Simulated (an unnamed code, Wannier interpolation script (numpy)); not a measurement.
# Spin Hall response of 1T TiTe2 monolayer, part 2 of 2

How well does 1T TiTe2 monolayer turn a charge current into a spin current?

unnamed code; PBE, plane waves, spinors with spin–orbit coupling; Wannier interpolation.

So far. Step 5 (Topological invariants): The Z₂ index is 0: no edge states are protected by time reversal. But these bands overlap the next ones in energy by 0.52 eV, so the system conducts: the index belongs to the lowest 44 bands, and no quantised response follows. Step 6 (The Wannier set): The run wrote the overlaps, projections and energies for the next step.

## 7. Berry-phase sums

Level of this step: Wannier interpolation of PBE plane-wave DFT on spinors with spin-orbit coupling, PAW potentials; rigid bands, intrinsic parts (Wannier interpolation script (numpy)).

Now the model is summed over the zone. Several meshes show the convergence; the finer ones use the symmetry of the state to skip equivalent points.

A script picks the subspace from the projections, lowers the spread by a short descent, and takes spin and orbital operators from the orthonormalised projections. Pairs of states closer than 0.02 eV are damped in the spin and orbital sums (the key broadening serves the optics alone). Meshes are rounded to multiples of the Wannier mesh, and the results are averaged over the point group, which imposes its zeros and equalities. The tops of the windows are set anew from the energies on the Wannier mesh. The cell holds 16.4 Å along the normal, vacuum included. Logs give S/cm of that cell; tables and results give the sheet's conductance, and components with a current or field along the normal have no meaning.

Input file berry.in:

```
seed = w
model = projections
fermi_energy = 1.13295
temperature = 100
threads = 4
electrons = 16
meshes = 52 52 1  108 108 1  160 160 1
reduce_mesh = true
outer_window = -10.96 11.69
frozen_window = -10.96 4.13
subspace_iterations = 15
spread_steps = 150
start = atomic
broadening = 0.2
bands_file = bands.tsv
path = 0 0 0  0.5 -0 0  0.33333333 0.33333333 0  0 0 0
check_window = 1.5
```

Launch:

```console
$ python berry.py berry.in
```

The program printed:

```text
Wannier interpolation of Berry-phase quantities

 bands 80, functions 28, k-points 16 (4 4 1), neighbours 8
 states in the outer window: 48 to 50; frozen: 22 to 24
 subspace: Omega_I = 41.8217 A^2 after 15 iterations; least singular value of the projections 3.30e-01; spread descent 150 steps; share on the trial orbitals 0.9838
 total spread 50.2633 A^2
   n      centre (A)                     spread (A^2)
   1    0.0002    0.0004    8.2199     4.6346
   2   -0.0005    0.0005    8.2199     4.6306
   3    0.0001    0.0000    8.2198     1.2242
   4   -0.0001    0.0001    8.2199     1.2241
   5    0.0000    0.0000    8.2200     1.1635
   6    0.0000    0.0000    8.2200     1.1636
[...]
sums are averaged over 24 operations of the point group (12 with time reversal)
 Fermi level of the model for 16 electrons at 100 K: 1.1966 eV (+64 meV from the typed one)

 bands on the path within 1.5 eV of the Fermi level: miss against the run's own, r.m.s. 17.2 meV, largest 86 meV (815 levels)
 model ready after 3 s

 anomalous Hall conductivity at the Fermi level (S/cm)
   mesh            T = 0: yz          zx          xy    |  T: yz          zx          xy       seconds   points summed
   52   52    1          0.0         0.0         0.0  |         0.0         0.0         0.0       1.2      2704
  108  108    1          0.0         0.0         0.0  |         0.0         0.0         0.0       0.6      1200
  160  160    1          0.0         0.0         0.0  |         0.0         0.0         0.0       1.1      2464
 mesh 52 52 1: spin Hall z:xy x:yz y:zx      57.3      -0.6       1.1; orbital     -80.3      53.8    -304.2; Nernst   0.000   0.000   0.000
 mesh 108 108 1: spin Hall z:xy x:yz y:zx      66.7      -1.0       1.5; orbital     -85.9      53.2    -299.5; Nernst   0.000   0.000   0.000
 mesh 160 160 1: spin Hall z:xy x:yz y:zx      63.8      -0.9       1.4; orbital     -84.4      53.2    -300.9; Nernst   0.000   0.000   0.000
 largest part removed by the averaging on the shifted mesh 52 52 1 (noise of model and mesh): ahc 2, shc 12, ohc 10

 at the Fermi level, T = 100 K: states below 16.001, density of states 1.679 /eV a cell
[...]
plasma energies xx yy zz (eV):    2.372    2.372    0.000
[...]
spin Hall conductivity ((hbar/e) S/cm); rows current, columns field
   x        14.5        0.0        0.0
             0.0      -14.5       -0.9
             0.0       -1.4        0.0
   y         0.0      -14.5        0.9
           -14.5        0.0        0.0
             1.4        0.0        0.0
   z         0.0       63.8        0.0
           -63.8        0.0        0.0
             0.0        0.0        0.0
 orbital (atom-centred) Hall conductivity ((hbar/e) S/cm); rows current, columns field
   x      -280.6        0.0        0.0
             0.0      280.6       53.2
             0.0      300.9        0.0
   y         0.0      280.6      -53.2
           280.6        0.0        0.0
          -300.9        0.0        0.0
   z         0.0      -84.4        0.0
            84.4        0.0        0.0
             0.0        0.0        0.0
[...]
done after 6 s
```

The job ended after 6.1 s (4 threads of Arm Neoverse V1, shared host; peak memory 0.12 GiB).

Counting electrons on the dense mesh moves the Fermi energy by +64 meV from the typed one; the mesh and smearing of the self-consistent run and the miss of the model all enter. All sums of the script use the moved value.

The model follows the run's bands within 1.5 eV of the Fermi energy to 17 meV r.m.s. and 86 meV at worst, inside the 50 and 400 meV that were set as limits.

Wannier model against the run's bands. The electronic bands at the labelled points (eV, zero at the Fermi level of the self-consistent run; # counts the bands kept):

| point | #9 | #10 | #11 | #12 | #13 | #14 | #15 | #16 |
| --- | --- | --- | --- | --- | --- | --- | --- | --- |
| Γ | 0.46 | 0.46 | 0.46 | 0.46 | 0.55 | 0.55 | 0.84 | 0.84 |
| 0.47 of the way | -0.98 | -0.96 | -0.32 | -0.31 | 0.25 | 0.25 | 1.32 | 1.32 |
| M | -1.67 | -1.67 | -0.57 | -0.57 | -0.09 | -0.09 | 1.23 | 1.23 |
| 0.53 of the way | -1.94 | -1.91 | -1.71 | -1.66 | 0.66 | 0.67 | 1.28 | 1.29 |
| K | -1.91 | -1.91 | -1.81 | -1.79 | 1.13 | 1.13 | 1.20 | 1.21 |
| 0.47 of the way | -1.57 | -1.53 | -0.90 | -0.84 | 0.62 | 0.63 | 1.09 | 1.11 |
| Γ | 0.46 | 0.46 | 0.46 | 0.46 | 0.55 | 0.55 | 0.84 | 0.84 |

The same for DFT:

```
point     #9    #10    #11    #12    #13    #14   #15   #16
    Γ   0.46   0.46   0.46   0.46   0.55   0.55  0.84  0.84
    M  -1.67  -1.67  -0.57  -0.57  -0.09  -0.09  1.23  1.23
    K  -1.89  -1.89  -1.84  -1.84   1.09   1.09  1.21  1.21
    Γ   0.46   0.46   0.46   0.46   0.55   0.55  0.84  0.84
```

On the meshes from coarse to fine the spin Hall component z:xy at 100 K reads 0.243, 0.283 and 0.271 (hbar/e) e²/h. The last step changes it by about 5 %.

T = 100 K, mesh [160, 160, 1]. The spin Hall conductivity, z:xy by shift of the Fermi energy, zero at the neutral filling:

shift of the Fermi energy (eV), spin Hall conductivity, z:xy ((hbar/e) e²/h) and a bar from the least value:
```
    -1.50       2.54 ##############################
    -1.35       1.38 ####################
    -1.20       0.98 #################
    -1.05      -0.33 ######
    -0.95      -0.32 ######
    -0.80      -0.09 ########
    -0.65       0.10 ##########
    -0.50       0.35 ############
    -0.35       0.51 #############
    -0.20       0.43 #############
    -0.05       0.31 ############
     0.00       0.27 ###########
     0.05       0.22 ###########
     0.20       0.05 #########
     0.35      -0.13 ########
     0.50      -0.05 #########
     0.65      -0.10 ########
     0.80      -0.19 #######
     0.95      -0.35 ######
     1.05      -0.24 #######
     1.20      -1.09 
     1.35      -0.98 #
     1.50       0.01 #########
```

## 8. Size in conductance quanta

The log gives 63.8 (ħ/e) × S/cm for a cell 16.44 Å high. A sheet's conductance is that value times the height: 63.8 S/cm × 16.44×10⁻⁸ cm = 1.049×10⁻⁵ S. One quantum is e²/h = 3.874×10⁻⁵ S, so the sheet carries 0.271 (ħ/e) × e²/h, whatever the vacuum.

## 9. Results

* spin Hall conductivity z:xy (spin:current,field) at 100 K: 0.271 (hbar/e) e²/h
* Wannier functions: 28, miss along the path 17 meV r.m.s. near the Fermi energy
* direct gap above the lowest 44 bands: open
* Z₂ index of the sheet: 0

What this shows: The spin Hall conductivity z:xy is 0.271 (hbar/e) e²/h. Within ±1.0 eV this spin Hall component is largest in size, about 0.51, with the Fermi energy shifted by -0.35 eV, and it changes sign in that range; away from zero shift the mesh wasn't checked. The Z₂ index is 0: no edge states are protected by time reversal. But these bands overlap the next ones in energy by 0.52 eV, so the system conducts: the index belongs to the lowest 44 bands, and no quantised response follows. Only the intrinsic part is computed; wherever there are carriers, scattering adds side-jump and skew parts of either sign.

[Logs and program files are shortened in this print: banners, set-up blocks, solver, clock and traceback lines can be left out without a mark of their own.]

[Logs are printed without paths, hosts, clocks, repeated set-up lines and the standing remarks that a program may print on its own settings, such as how far it seeks lower states.]

[Hosts, paths, dates, database ids (printed as entryN), source tags and the programs' standing remarks are cut or masked in the printed files.]

[Where a cell is said to come from a database of computed structures, the database is the Materials Project.]

[Lattice constants of own cells that a recipe calls measured were typed without a cited source.]
